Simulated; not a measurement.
# TiSeS monolayer, Janus: phonon inputs changed

Aim: a phonon run on TiSeS monolayer, Janus at the usual settings, then tests of other inputs against it.

Main program and level: unnamed code; DFT PBEsol, scalar-relativistic, plane waves, PAW.

## Step 1: Set-up

The cell holds 3 atoms: 1 Ti, 1 S and 1 Se. Its edges and angles: a = 3.410 Å, b = 3.410 Å, c = 30.000 Å, α = 90.0°, β = 90.0°, γ = 120.0°. Vacuum lies along c.

## Step 2: Zone-centre response

The cell comes from relaxations at this level that are not shown. The zone centre comes first: it holds the modes that light can see, as far as symmetry allows. No field response is asked, since the mesh shows no gap.

Input file input.yaml:

```yaml
crystal:
  lattice:
    - [3.4100483429, 0.0, 0.0]
    - [-1.7050241714, 2.9531884931, 0.0]
    - [0.0, 0.0, 30.0]
  atoms:
    - { symbol: Ti, position: [0.0, 0.0, 0.3353172443] }
    - { symbol: S, position: [0.3333333333, 0.6666666667, 0.3801414236] }
    - { symbol: Se, position: [0.6666666667, 0.3333333333, 0.2812079988] }
  periodic: [true, true, false]
kpoints:
  mp_grid: { grid: [18, 18, 1] }
hamiltonian:
  xc: pbesol
scf:
  occupations: { method: methfessel_paxton, width: 0.15 }
output:
  eigenvalues: true
phonons:
  method: dfpt
```

Started as:

```
$ dft run input.yaml --threads 8 --pin off --max-ram 14336MiB --backend cpu --events-out ev --progress --plain --runs-dir out
```

Numbers of over 12 decimals in the logs are rounded to 6 here.

The log of the run:

```text
Engine: dft, aarch64-unknown-linux-gnu
Pseudopotentials: kind: paw
Pseudopotential: Ti, paw, valence charge 12, recommended cutoff 420 eV (normal), Ti.paw
Pseudopotential: S, paw, valence charge 6, recommended cutoff 420 eV (normal), S.paw
Pseudopotential: Se, paw, valence charge 16, recommended cutoff 420 eV (normal), Se.paw
Functional definition: PBEsol
  exchange = pbesol_x
  correlation = pbesol_c
Crystal: 3 atoms, lattice volume = 302.115 Å³
Basis set: ecut = 420 eV, 5909 PW (Γ), exchange–correlation on 48×48×432 points (8 copies of the dense FFT grid, shifted against one another)
Bands: 21, of which v1, the nominal top of the filled ones, is band 17 counted from 1 (16 counted from 0)
Symmetry: 6 space group operations
k-points: 91 of 324 (irreducible under 2 space group operations, time reversal used)
Non-local potential: Ti, projectors of the file, l = 0: 3, l = 1: 2, l = 2: 3, l = 3: 1
Non-local potential: S, projectors of the file, l = 0: 2, l = 1: 2, l = 2: 2
Non-local potential: Se, projectors of the file, l = 0: 2, l = 1: 2, l = 2: 3, l = 3: 1
PAW form: soft (Blöchl's): semilocal exchange-correlation on the pseudo side does not see the compensation charge
PAW frozen core: Ti, regenerated for the run's functional, and the local potential with it (the file was generated under x = pbe(κ = 0.804, μ = 0.219515), c = pbe(β = 0.066725))
PAW frozen core: S, regenerated for the run's functional, and the local potential with it (the file was generated under x = pbe(κ = 0.804, μ = 0.219515), c = pbe(β = 0.066725))
PAW frozen core: Se, regenerated for the run's functional, and the local potential with it (the file was generated under x = pbe(κ = 0.804, μ = 0.219515), c = pbe(β = 0.066725))
PAW one-centre angular grid: Ti, 590 points (default); XC on 64 Gauss nodes
PAW one-centre angular grid: S, 110 points (default); XC on 64 Gauss nodes
PAW one-centre angular grid: Se, 590 points (default); XC on 64 Gauss nodes
Initial density: superposition of atomic densities (neutral atoms: chi_scale 0, normalization atom), corrected by the library's trained network
Initial wavefunctions: pseudopotential atomic-orbital guess
Functional: x = pbesol(κ = 0.804, μ = 0.123457), c = pbesol(β = 0.046)
SCF iter   1: F=—  HF=-8786.712319 eV  |F-HF|=—  |Δ(HF+E_count)|=         —  Δρ=3.06e-3  dr2=2.25e-1  ethr=1.77e-3  ⟨swp⟩=10.2  Hψ=12479  notcnv=0
preconditioner: auto → LDOS  [metal: Δε(μ)=0.051 eV  Ē_g=7.016 eV  σ=0.150 eV  W_gap=0.28  n_scr=18 (ndim 8)  ℏωp=8.5 eV  f_vac=0.774  D(μ)=0.87/eV (n_scr^D=6)  β→1.0]
SCF iter   2: F=—  HF=-8786.723048 eV  |F-HF|=—  |Δ(HF+E_count)|=   1.07e-2  S|Δr|=    0.00e0  Δρ=3.71e-3  dr2=3.92e-1  ethr=6.63e-4  ⟨swp⟩=2.4  Hψ=3576  notcnv=0
SCF iter   3: F=—  HF=-8786.692343 eV  |F-HF|=—  |Δ(HF+E_count)|=   3.07e-2  S|Δr|=    0.00e0  Δρ=7.02e-4  dr2=3.74e-3  ethr=6.63e-4  ⟨swp⟩=2.4  Hψ=2673  notcnv=0
SCF iter   4: F=—  HF=-8786.691755 eV  |F-HF|=—  |Δ(HF+E_count)|=   5.88e-4  S|Δr|=    0.00e0  Δρ=1.78e-4  dr2=8.85e-5  ethr=1.10e-5  ⟨swp⟩=3.0  Hψ=3442  notcnv=0
SCF iter   5: F=—  HF=-8786.691861 eV  |F-HF|=—  |Δ(HF+E_count)|=   1.06e-4  S|Δr|=    0.00e0  Δρ=4.03e-5  dr2=5.77e-6  ethr=2.60e-7  ⟨swp⟩=3.1  Hψ=4071  notcnv=0
SCF iter   6: F=—  HF=-8786.691863 eV  |F-HF|=—  |Δ(HF+E_count)|=   2.37e-6  S|Δr|=    0.00e0  Δρ=1.33e-5  dr2=6.52e-7  ethr=1.70e-8  ⟨swp⟩=3.0  Hψ=4251  notcnv=0
SCF iter   7: F=—  HF=-8786.691865 eV  |F-HF|=—  |Δ(HF+E_count)|=   1.73e-6  S|Δr|=    0.00e0  Δρ=3.84e-6  dr2=5.36e-8  ethr=1.92e-9  ⟨swp⟩=3.2  Hψ=3647  notcnv=0
SCF iter   8: F=—  HF=-8786.691865 eV  |F-HF|=—  |Δ(HF+E_count)|=   1.94e-7  S|Δr|=    0.00e0  Δρ=1.26e-6  dr2=5.46e-9  ethr=1.58e-10  ⟨swp⟩=3.2  Hψ=3582  notcnv=0
SCF iter   9: F=—  HF=-8786.691865 eV  |F-HF|=—  |Δ(HF+E_count)|=   4.31e-8  S|Δr|=    0.00e0  Δρ=3.43e-7  dr2=2.50e-10  ethr=1.61e-11  ⟨swp⟩=3.2  Hψ=3491  notcnv=0
SCF iter  10: F=—  HF=-8786.691865 eV  |F-HF|=—  |Δ(HF+E_count)|=   1.03e-8  S|Δr|=    0.00e0  Δρ=8.79e-8  dr2=2.26e-11  ethr=1.00e-12  ⟨swp⟩=3.2  Hψ=3681  notcnv=0
SCF iter  11: F=-8786.691865 eV  HF=-8786.691865 eV  |F-HF|=2.55e-10  |Δ(HF+E_count)|=  9.46e-10  S|Δr|=    0.00e0  Δρ=2.52e-8  dr2=4.09e-12  ethr=1.00e-12  ⟨swp⟩=11.7  Hψ=12844  notcnv=0
SCF 1 converged in 11 iterations: F = -8786.691865 eV  dr2 = 4.09e-12
  greatest PAW one-centre occupation: 1.000 electrons in one spin orbital (limit 2), on the Se atom at site 2 (counted from 0), in its partial waves of l = 2
DFPT response loops at Γ: preconditioner auto → none (partly filled bands, converged f_vac=0.775); β = 0.50; Broyden in place of MSR1
SCF converged after 11 iterations
Stability not checked: this state was not tested for a lower state beside it, because cold or Methfessel-Paxton smearing, or corrected tetrahedra, fill the levels in a way that the test cannot read (fill_not_monotonic; see scf.lower_state_search)
Free energy (F): -8786.691865 eV
Harris-Foulkes:  -8786.691865 eV  (|F-HF|=2.55e-10)
Internal energy: -8786.692102 eV  (E = F + TS)
E sigma→0 (E₀):  -8786.691924 eV
Entropy (-TS):   0.000237 eV (0.079 meV/atom)
Fermi energy:    -5.422875 eV
--- Per-component energies (eV) ---
  E_band       = -1058.697642
  E_kinetic    = 498.162931
  E_local      = -66618.087604  (includes V_loc(G=0)·N_el)
  E_nonlocal   = -556.538309
  E_hartree    = 32940.875386
  E_xc         = -297.155225
  E_vxc        = -308.213739  (∫ρ·V_xc dr)
  E_paw        = -3473.364499  (= ΣΔE_a)
  E_vpaw       = 44.228714  (= ΣTr[D̂ρ^β])
  E_aug_tail   = -0.000461  (compensation charges beyond the density's cutoff)
  E_ewald      = 28718.205895
  E_core_change = 1.209784  (= ΣΔE_core)
  E_smearing   = 0.000237  (= −TS)
  E_closure    = -0.000000  (closes the sum)
  Σ components = -8786.691865   (vs F -8786.691865, Δ=0.00e0)
--- Band table (eV; the first three rows and the last of 91) ---
  k-point 0: bands = [... 13 lower, -8.1139, -7.1070, -4.9833, -4.9833, -4.9376, -4.9376, -4.4491, -1.7011]
  k-point 1: bands = [... 13 lower, -8.1040, -6.9846, -5.4894, -5.3347, -4.7877, -4.5976, -4.2976, -1.8922]
  k-point 2: bands = [... 13 lower, -8.0783, -6.7852, -6.2102, -5.6884, -4.8147, -4.2818, -4.0836, -2.2697]
  k-point 90: bands = [... 13 lower, -8.6901, -8.3501, -7.9750, -7.3713, -4.5061, -4.0062, -3.6967, -2.6615]
--- Phonons (Γ-DFPT): 6 representative perturbations + reference, on 91 of 324 k-points (Σ response iterations 32) ---
  k mesh reduced under 2 symmetry operations, with k and −k counted as one. Each operation leaves every solved perturbation unchanged. A smaller set is not used because it would not reduce the number of displacements times k-points to solve
  ASR residual: 3.308e-5 → 0.000e0 eV/Å²; symmetrization residual: 5.480e-6 eV/Å²
  ASR residual per site (eV/Å²): 3.31e-5 1.38e-5 1.83e-5
  Γ frequencies (cm⁻¹): 0.00 0.00 0.00 121.69 121.69 227.90 227.90 245.52 370.77
  non-analytic LO–TO correction: not included (Born effective charges unavailable; polar crystals: no LO–TO splitting at Γ)
```

Wall time 74 s (8 threads of Arm Neoverse V1, shared host); peak memory 2.4 GiB.

Reading the cycles: dr2 is the Hartree energy of the density residual (eV), the measure of convergence; HF is the Harris–Foulkes estimate of the energy, which meets the free energy F at convergence.

This step gave:

* gap on the k-mesh: 0 eV
* sum-rule residual before enforcement: 3.31e-5 eV/Å²
* point group: 3m
* area per atom: 3.357 Å²
* highest optical mode at the zone centre (no LO-TO term): 370.8 cm⁻¹
* lowest optical zone-centre mode: 121.7 cm⁻¹

Patterns of degenerate modes are one choice out of their space. The modes at Γ (shares of kinetic energy by element, %):

```csv
mode,frequency (cm⁻¹),symmetry,Ti %,S %,Se %
1,0.0,acoustic,30,20,50
2,0.0,acoustic,30,20,50
3,0.0,acoustic,30,20,50
4,121.7,E,52,3,45
5,121.7,E,52,3,45
6,227.9,E,18,77,5
7,227.9,E,18,77,5
8,245.5,A1,15,38,48
9,370.8,A1,55,42,3
```

Displacements in mode 5 (121.7 cm⁻¹), the largest set to 1:
```
Ti1  0.00  1.00  0.00
S2   0.00  0.28  0.00
Se3  0.00 -0.72  0.00
```

Displacements in mode 9 (370.8 cm⁻¹), the largest set to 1:
```
Ti1  0.00  0.00  0.94
S2   0.00  0.00 -1.00
Se3  0.00  0.00 -0.16
```

Before it was imposed, the acoustic sum rule was missed by 3.3e-5 eV/Å². Small misses are needed for a sound result but don't prove that mesh and cutoff are converged. The lowest optical mode is real, 122 cm⁻¹.

## Step 3: Response at finite wavevector

Stability and thermal properties need the whole zone. Linear response on a 6×6×1 q mesh gives force constants as far as a supercell of that size would.

Edit input.yaml of step 2 so:

```diff
@@ -20 +20,10 @@
   method: dfpt
+  qmesh: [6, 6, 1]
+  temperatures: { t_max: 1000, t_step: 50 }
+  qpath:
+    path:
+      - [0.0, 0.0, 0.0]
+      - [0.5, 0.0, 0.0]
+      - [0.33333333, 0.33333333, 0.0]
+      - [0.0, 0.0, 0.0]
+    npoints: 10
```

The log of the run:

```text
[...]
Crystal: 3 atoms, lattice volume = 302.115 Å³
Basis set: ecut = 420 eV, 5909 PW (Γ), exchange–correlation on 48×48×432 points (8 copies of the dense FFT grid, shifted against one another)
Bands: 21, of which v1, the nominal top of the filled ones, is band 17 counted from 1 (16 counted from 0)
Symmetry: 6 space group operations
k-points: 37 of 324 (time reversal used)
[...]
SCF iter   1: F=—  HF=-8786.712240 eV  |F-HF|=—  |Δ(HF+E_count)|=         —  Δρ=3.06e-3  dr2=2.26e-1  ethr=1.77e-3  ⟨swp⟩=10.1  Hψ=5051  notcnv=0
[...]
SCF iter  11: F=-8786.691865 eV  HF=-8786.691865 eV  |F-HF|=1.53e-10  |Δ(HF+E_count)|=  9.88e-10  S|Δr|=    0.00e0  Δρ=2.49e-8  dr2=4.70e-12  ethr=1.00e-12  ⟨swp⟩=11.8  Hψ=5189  notcnv=0
SCF 1 converged in 11 iterations: F = -8786.691865 eV  dr2 = 4.70e-12
[...]
phonons: the bands overlap, so this run is a metal and interpolates without the dipole-dipole term. If the crystal is really an insulator or semiconductor, its LO-TO splitting is missing
NSCF: frozen V_eff on 37 k-points
WARN: eigensolver did not converge in 37 slots of this pass, the one above among them; of largest residual over every band (k=19): 1 band(s) unlocked (lowest unlocked band 20, counted from 0; max residual 1.61e-2 eV among the unlocked bands, 1.61e-2 eV over every band); of lowest unlocked band (k=0): band 20
[...]
DFPT response loops at q = (0, 0, 0) (fractional): preconditioner auto → none (partly filled bands, converged f_vac=0.775); β = 0.50; Broyden in place of MSR1
[...]
SCF converged after 11 iterations
[...]
Free energy (F): -8786.691865 eV
[...]
Internal energy: -8786.692102 eV  (E = F + TS)
E sigma→0 (E₀):  -8786.691924 eV
Entropy (-TS):   0.000237 eV (0.079 meV/atom)
Fermi energy:    -5.422875 eV
[...]
--- Band table (eV; the first three rows and the last of 37) ---
  k-point 0: bands = [... 13 lower, -8.1139, -7.1070, -4.9833, -4.9833, -4.9376, -4.9376, -4.4491, -1.7011]
  k-point 1: bands = [... 13 lower, -8.1040, -6.9846, -5.4894, -5.3347, -4.7877, -4.5976, -4.2976, -1.8922]
  k-point 2: bands = [... 13 lower, -8.0783, -6.7852, -6.2102, -5.6884, -4.8147, -4.2818, -4.0836, -2.2697]
  k-point 36: bands = [... 13 lower, -9.6069, -8.3084, -7.9614, -7.8250, -4.2370, -3.9445, -3.8454, -2.3742]
--- Phonons (Γ-DFPT): 6 representative perturbations + reference (Σ response iterations 35) ---
  ASR residual: 3.988e-5 → 0.000e0 eV/Å²; symmetrization residual: 1.062e-5 eV/Å²
  ASR residual per site (eV/Å²): 3.99e-5 1.35e-5 8.45e-6
  Γ frequencies (cm⁻¹): 0.00 0.00 0.00 121.69 121.69 227.90 227.90 245.52 370.77
--- Phonons (arbitrary-q DFPT): 7 irreducible q on the 6×6×1 mesh ---
  q = [0.0000, 0.0000, 0.0000] (star 1, of the zone-centre solve; hermiticity 1.42e-6, symmetrization 6.26e-11): -0.00 -0.00 0.00 121.69 121.69 227.90 227.90 245.52 370.77
  q = [0.0000, 0.1667, 0.0000] (star 6, 9 solved perturbations on 171 of 324 k-point pairs; hermiticity 1.07e-6, symmetrization 2.02e-9): 24.99 59.28 93.51 134.50 173.78 238.70 239.37 285.19 359.24
[...]
q = [0.1667, 0.1667, 0.0000] (star 6, 6 solved perturbations in 1485 linear systems a pass and spin channel, the states on 324 of 324 k-point pairs; hermiticity 9.09e-7, symmetrization 2.17e-9): 60.31 96.10 140.60 160.78 206.48 229.94 258.64 313.00 347.91
[...]
sum rule: each row above includes the acoustic sum rule's correction from the zone centre's row sums; it moved no ω² by more than (0.48 cm⁻¹)²
  mesh force constants: q→R imaginary residual 2.93e-18; ASR residual 3.988e-5 → 0.000e0 eV/Å²; symmetrization residual 7.105e-15 eV/Å²
  interpolated dispersion: 31 rows × 9 modes
  density of states and harmonic sums: on the 24×24×1 q-mesh, interpolated from the force constants of a 6×6×1 supercell (no non-analytic term)
  largest difference from the sums on the solved wave vectors: F 3.80e-2 eV, S 4.79e-5 and C_V 1.02e-5 eV/K
  zero-point energy: 0.111413 eV/cell   skipped modes (ω ≤ 0): 7, of them read as no rigid motion or as one in doubt: 4 (4.688e-2 modes/cell left out, lowest -82.56 cm⁻¹)   left out of the sums: 5.79e-3 of the cell's modes: C_V's classical limit lies that fraction below 3 k_B per atom; for a crystal, a wire or a layer, F and S can be off by more, and a phonons.interpolated_qmesh denser along its periods is the remedy for the sampling
```

The job ended after 20 min (8 threads; peak memory 4.6 GiB; 2.6 h of CPU time).

This step gave:

- sum-rule residual before enforcement: 3.99e-5 eV/Å²
- lowest frequency on the path: -82.56 cm⁻¹
- highest frequency on the path or at a solved wavevector: 370.8 cm⁻¹
- lowest mode on the q mesh (acoustic modes at Γ apart): -82.56 cm⁻¹

Frequencies (cm⁻¹) solved at each irreducible wavevector; negative means imaginary. Frequencies by wavevector, by row:

```csv
q in reciprocal lattice units,star,mode 1,mode 2,mode 3,mode 4,mode 5,mode 6,mode 7,mode 8,mode 9
0 0 0,1,0,0,0,121.7,121.7,227.9,227.9,245.5,370.8
0 0.1667 0,6,25,59.3,93.5,134.5,173.8,238.7,239.4,285.2,359.2
0 0.3333 0,6,75.4,91.4,116.4,152.2,209.3,230.8,233.4,301.8,352.6
0 -0.5 0,3,-82.6,101.8,129.7,163.7,204.5,222.6,229,306.6,354.9
0.1667 0.1667 0,6,60.3,96.1,140.6,160.8,206.5,229.9,258.6,313,347.9
0.1667 0.3333 0,12,93,131.1,159.9,181.6,207.9,227.2,274.9,303.9,347.1
0.3333 0.3333 0,2,97.4,147.8,161,204.4,207.5,224.2,300.1,303,334.5
```

Symmetry leaves 7 wavevectors to solve. The lowest mode among them, the acoustic zeros apart, lies at q = (0, -0.5, 0) and is imaginary, 82.6i cm⁻¹, so the energy falls along it.

## Step 4: Test: a key typed from memory

The change under test: a key typed from memory. Against the base run the input also has no q mesh and a cap on SCF iterations.

input.yaml, the sections that differ from step 3:

```yaml
scf:
  occupations: { method: methfessel_paxton, width: 0.15 }
  max_iter: 80
phonons:
  method: dfpt
  eigenvector: [2, 2, 2]
# crystal, kpoints, hamiltonian, output: as in step 3
```

The log of the run:

```text
Error: YAML parse error: error: line 22 column 3: unknown field `eigenvector`, expected one of method, supercell, amplitude, qpath, qmesh, interpolated_qmesh, qpoints, eigenvectors, temperatures, dr2_threshold, exx_dynamical_matrix_threshold, symmetry_images, mixed_precision, dielectric, raman, dynamical_quadrupoles, non_analytic_term, field_mesh, carrier_screening, isolated, response_accuracy, lo_to_directions, rigi [...]
  --> <input>:22:3
   |
20 | phonons:
21 |   method: dfpt
22 |   eigenvector: [2, 2, 2]
   |   ^ unknown field `eigenvector`, expected one of method, supercell, amplitude, qpath, qmesh, interpolated_qmesh, qpoints, eigenvectors, temperatures, dr2_threshold, exx_dynamical_matrix_threshold, symmetry_images, mixed_precision, dielectric, raman, dynamical_quadrupoles, non_analytic_term, field_mesh, carrier_screening, isolated, response_accuracy, lo_to_directions, rigid_motions, displaced_sites, displacement_patterns, masses, electron_phonon_deformation_potentials, third_order, lattice_thermal_conductivity, electrical_resistivity, superconductivity, electron_phonon_force_constants, electron_occupations, carrier_mobility, self_consistent, thermal_expansion, commensurate_couplings
```

Elapsed: 0.02 s, on 8 threads; peak memory 0.022 GiB.

The input was rejected at the start.

The program's message: “Error: YAML parse error: error: line 22 column 3: unknown field `eigenvector`, expected one of method, supercell, amplitude, qpath, qmesh, interpolated_qmesh, qpoints, eigenvectors, temperatures, dr2_ …”

A key was misspelt on purpose.

(Part 1 of 2 ends here.)

[Logs are printed without paths, hosts, clocks, repeated set-up lines and the standing remarks that a program may print on its own settings, such as how far it seeks lower states.]

[Hosts, paths, dates, database ids (printed as entryN), source tags and the programs' standing remarks are cut or masked in the printed files.]
